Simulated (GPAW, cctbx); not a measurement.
# How far are the atoms of RbSnBi from free atoms?

Question: by how much does bonding change the X-ray structure factors of RbSnBi, how firmly does DFT give the change, and what does a routine refinement make of it?

The start was made by putting kin elements into a known structure type; the compound need not exist, or be stable, in this form. All numbers below are calculated.

**1. Find the equilibrium geometry**

The density hangs on the geometry, so cell and atoms are relaxed first, with the symmetry held. The cutoff is set higher than for the density because stress converges slowly with plane waves.

Settings: GPAW 26.7.0, PBE, 570 eV, 4×4×2 k-points (along the axes of the calculation cell), Fermi–Dirac width 0.1 eV, BFGS to 0.03 eV/Å.

```text
cell
1.0
     5.794000000    0.000000000    0.000000000
    -2.897000000    5.017751190    0.000000000
     0.000000000    0.000000000    8.705000000
Bi Sn Rb
2 2 2
Direct
0.000000000 0.000000000 0.000000000
0.000000000 0.000000000 0.500000000
0.333333333 0.666666667 0.250000000
0.666666667 0.333333333 0.750000000
0.333333333 0.666666667 0.750000000
0.666666667 0.333333333 0.250000000
```

```console
$ OMP_NUM_THREADS=1 mpirun -n 4 gpaw python run.py > gpaw.log
```

```text
BFGS:    0      -17.752541        1.331614
BFGS:    1      -17.779291        1.317607
BFGS:    2      -17.977842        1.193536
BFGS:    3      -18.151133        1.043750
...
BFGS:    7      -18.495363        0.274263
BFGS:    8      -18.497605        0.263193
BFGS:    9      -18.528131        0.020276
cell  5.7536 5.7536 7.4195  90.00 90.00 120.00
volume 212.708 A^3, largest force 0.000 eV/A, largest stress 0.09 GPa
```

The cell moved far, while the k-mesh and basis were chosen for the start, so the final shape may be somewhat biased.

After 9 steps the volume has changed by -16.0 % and the energy by -0.776 eV; the largest stress left is 0.09 GPa. It took 1.7 min on 4 cores of Arm Neoverse V2 (shared host), peak memory 1.4 GiB.

Relaxed structure: P6_3/mmc (no. 194), a = 5.7536 Å, b = 5.7536 Å, c = 7.4195 Å, α = 90.00°, β = 90.00°, γ = 120.00°.

| atom | mult. | x | y | z |
| --- | --- | --- | --- | --- |
| Bi1 | 2 | 0 | 0 | 0 |
| Sn1 | 2 | 1/3 | 2/3 | 1/4 |
| Rb1 | 2 | 1/3 | 2/3 | 3/4 |

**2. Density and charge transfer**

X-rays see the whole electron density, so the PAW density is rebuilt with its core regions. Subtracting spherical free atoms from the same code cancels the cores and leaves the deformation density Δρ, the part due to bonding.

Settings: PBE, 450 eV, 5×5×3 k-points (along the axes of the calculation cell), Fermi–Dirac width 0.1 eV; primitive cell of 6 atoms.

```console
$ OMP_NUM_THREADS=1 mpirun -n 4 gpaw python run.py > gpaw.log
```

```text
|iter:   1|       0s |  -18.431303 | -0.30 |       |
|iter:   2|       1s |  -18.439025 | -1.86 | -1.65 |
|iter:   3|       2s |  -18.329856 | -2.55 | -1.69 |
...
|iter:   8|       8s |  -18.312083c| -6.24 | -4.18c|
|iter:   9|       9s |  -18.312094c| -7.24 | -4.79c|
|iter:  10|      10s |  -18.312093c| -7.83c| -5.40c|
```

```text
grid (60, 60, 80)  electrons 340.000  moved by bonding 0.584 e
deformation density beyond 0.5 A of the nuclei: max 0.018, min -0.032 e/A^3
atom        x       y       z   Voronoi charge  moment
Bi1    0.0000  0.0000  0.0000     -0.068       0.00
Bi2    0.0000  0.0000  0.5000     -0.068       0.00
Sn3    0.3333  0.6667  0.2500     -0.043       0.00
Sn4    0.6667  0.3333  0.7500     -0.043       0.00
Rb5    0.3333  0.6667  0.7500      0.111       0.00
Rb6    0.6667  0.3333  0.2500      0.111       0.00
mean inner potential of superposed free atoms 15.959 V
total magnetic moment 0.000 muB
```

Deformation density in a plane through the shortest contact of the Sn atom at the origin, in 0.01 e/Å³ (clipped at ±99); x from -1.6 to 4.9 Å, y from 2.4 down to -2.4 Å:

```text
 -1   0   0  -1   0   0   1   1   1   1   1   1   0  -1   0  -2
  0   0   0   0   0   1   1   1   0   0   0   0   0  -1  -1  -1
  0   0   0   0   0   1   1   1   0   0   0   0   0  -1  -1   0
  0   0  -1  -1   0   0   1   1   0  -1  -1   0   0   0   0   0
  0   0  -1  -1  -2  -2   0   0   0  -1  -1   0   0   0  -1   0
  1   0  -1  -2   .  -1  -1   0   0   0   0   .  -1   0  -1   0
  1   0  -2   .   .  -1  -1  -1   0   0   0   .   .   0  -1  -1
  1   0  -1  -3   .  -1  -1   0   0   0   0   .  -1   0  -1   0
  0   0  -1  -1  -2  -2   0   0   0  -1  -1   0   0   0  -1   0
  0   0  -1  -1   0   0   1   1   0  -1  -1   0   0   0   0   0
  0   0   0   0   0   1   1   1   0   0   0   0   0  -1  -1   0
  0   0   0   0   0   1   1   1   0   0   0   0   0  -1  -1  -1
 -1   0   0  -1   0   0   1   1   1   1   1   1   0  -1   0  -2
```

Atoms in or within 0.15 Å of the plane: Sn (0.0, 0.0), Rb (3.3, 0.0) Å. Dots mark points within about 0.45 Å of a nucleus; large values next to them are atomic features.

Bi gains most (-0.07 e) and Rb loses most (+0.11 e), as electronegativity suggests. Along the shortest contact from the Sn atom at the map's origin, Sn–Rb at 3.32 Å, Δρ is -0.01 e/Å³ at the midpoint: little piles up between the atoms, as is usual in a metallic crystal, which this run finds. Point values carry grid noise of about 0.01 e/Å³. The run needed 10 iterations, 16 s.

**3. Structure factors**

The Fourier components of Δρ, added to those of the free atoms, give the static X-ray structure factors; the Mott–Bethe relation turns them into the Fourier components V of the potential that fast electrons feel.

```text
static structure factors of the conventional cell: F in electrons, V (Mott-Bethe) in volts
   h  k  l      d  |F| table  |F| free   |F| DFT   change   |V| free  |V| DFT  change %
   1  0  0  4.9828    76.593    76.441    76.496    0.056     1.369    1.340     -2.2
   1  0  1  4.1365    20.966    20.965    21.026    0.061     0.572    0.550     -3.9
   0  0  2  3.7098     1.974     2.119     1.954   -0.165     1.744    1.793      2.8
   1  0  2  2.9756   218.765   218.704   218.578   -0.126     6.544    6.568      0.4
   1  1  0  2.8768   289.628   289.577   289.302   -0.275     8.992    9.041      0.5
   2  0  0  2.4914    70.700    70.641    70.416   -0.225     1.118    1.148      2.7
   2  0  1  2.3618    18.691    18.669    18.486   -0.183     0.462    0.484      4.8
   1  1  2  2.2733     1.958     1.913     1.865   -0.047     1.104    1.099     -0.5
   1  0  3  2.2153    18.391    18.360    18.243   -0.117     0.440    0.452      2.8
   2  0  2  2.0683   199.119   199.080   199.041   -0.039     4.970    4.974      0.1
   2  1  0  1.8833    66.900    66.886    66.869   -0.017     0.926    0.927      0.1
   0  0  4  1.8549   254.860   254.816   254.851    0.035     6.315    6.313     -0.0
   2  1  1  1.8254    17.316    17.271    17.285    0.015     0.377    0.376     -0.3
   2  0  3  1.7552    17.055    17.009    17.044    0.035     0.366    0.363     -0.6
```

The largest X-ray change is -0.28 e on 110, 0.1 % of |F|. For electrons V goes as (Z − F)/g², so a change of F counts against Z − F, which is small at low angle and wherever the atoms' terms cancel: |V| of 201 moves by +4.8 % (0.46 to 0.48 V) against -1.0 % in |F|. The tabulated Hartree–Fock atoms differ from the free DFT atoms by up to 0.15 e, so the choice of reference atom matters too.

**4. Which functional?**

The same geometry is run with other functionals, to see whether the bonding signal is larger than the spread between approximations. Free atoms are LDA for LDA and PBE otherwise; meta-GGAs and hybrids keep PBE cores. Any other changed setting is in the row's label.

| run | ΔF 110 (e) | ΔF 200 (e) | ΔF 201 (e) | q(Bi) (e) | moved (e) | time |
| --- | --- | --- | --- | --- | --- | --- |
| PBE | -0.275 | -0.225 | -0.183 | -0.068 | 0.584 | 16 s |
| LDA | -0.281 | -0.206 | -0.166 | -0.067 | 0.551 | 15 s |
| r2SCAN | -0.252 | -0.287 | -0.221 | -0.098 | 0.710 | 45 s |
| PBE width 1.2 (unsound) | -0.180 | -0.049 | -0.120 | +0.009 | 0.435 | 50 s |

At the base's settings ΔF(110) spans -0.281 to -0.252 e, a spread of 11 % of the PBE value; over the three listed reflections the spread is at most 36 %, so the sign holds and the size hangs on the functional. The run marked unsound (smearing far too wide) misses ΔF(110) by 0.095 e. Times are from shared hosts.

**5. Refining ordinary atoms against data with bonding**

Routine crystallography fits spherical atoms. To see the bias, intensities are simulated from tabulated atoms plus the DFT change ΔF, so that bonding alone can misfit (13320 reflections of the full sphere, merged to the counts below, to 0.4 Å, 1 % proportional noise plus counting noise, assumed isotropic U as listed, Δρ smeared by the mean U) and refined with cctbx over different ranges.

| range | data | R1 | GooF | U Bi1 (true 0.0055) | U Sn1 (true 0.0067) | U Rb1 (true 0.0075) | largest shift (Å) | Δρ max, min (e/Å³) |
| --- | --- | --- | --- | --- | --- | --- | --- | --- |
| all data | 702 | 0.0037 | 0.95 | 0.0055 | 0.0067 | 0.0075 | 0.0000 | 0.43, -0.40 |
| low resolution, d > 0.84 | 90 | 0.0026 | 1.02 | 0.0055 | 0.0067 | 0.0075 | 0.0000 | 0.12, -0.13 |
| high order, d < 0.75 | 578 | 0.0043 | 0.94 | 0.0055 | 0.0067 | 0.0075 | 0.0000 | 0.33, -0.26 |
| occupancies free, d > 0.7 | 151 | 0.0026 | 0.96 | 0.0055 | 0.0067 | 0.0075 | 0.0000 | 0.16, -0.19 |

With all data GooF is 0.95, so at this noise the bonding hardly shows; the top residual peak lies 1.22 Å from Sn and 2.48 Å from Rb. No U is off by more than 3 s.u. at low resolution. Symmetry fixes every coordinate, so the shifts are zero by construction. With Bi1 held at 1 and the scale free, the other occupancies refine to Sn1 0.999(0.001) and Rb1 0.999(0.001), within three s.u. of full.

**6. Answer**

Bonding moves 0.58 e in the primitive cell of RbSnBi and changes the structure factors of the conventional cell in the table above by at most 0.28 e (110, 0.1 %), and among reflections above 2 % of the strongest by up to 1.0 % (201). The shortest bond, Sn–Rb, has Δρ = -0.01 e/Å³ at its midpoint, with no localised bond charge. At the base's settings ΔF(110) spans -0.281 to -0.252 e, a spread of 11 % of the PBE value; over the three listed reflections the spread is at most 36 %, so the sign holds and the size hangs on the functional. With all data GooF is 0.95, so at this noise the bonding hardly shows. Limits: static density, frozen cores, no spin–orbit coupling.

[Outputs are excerpts: Python notices, other lines and further rows are left out; steps that failed or that the build refused (PBEsol, TPSS) are not shown.]

[Logs are printed without paths, hosts, clocks, repeated set-up lines and the standing remarks that a program may print on its own settings, such as how far it seeks lower states.]
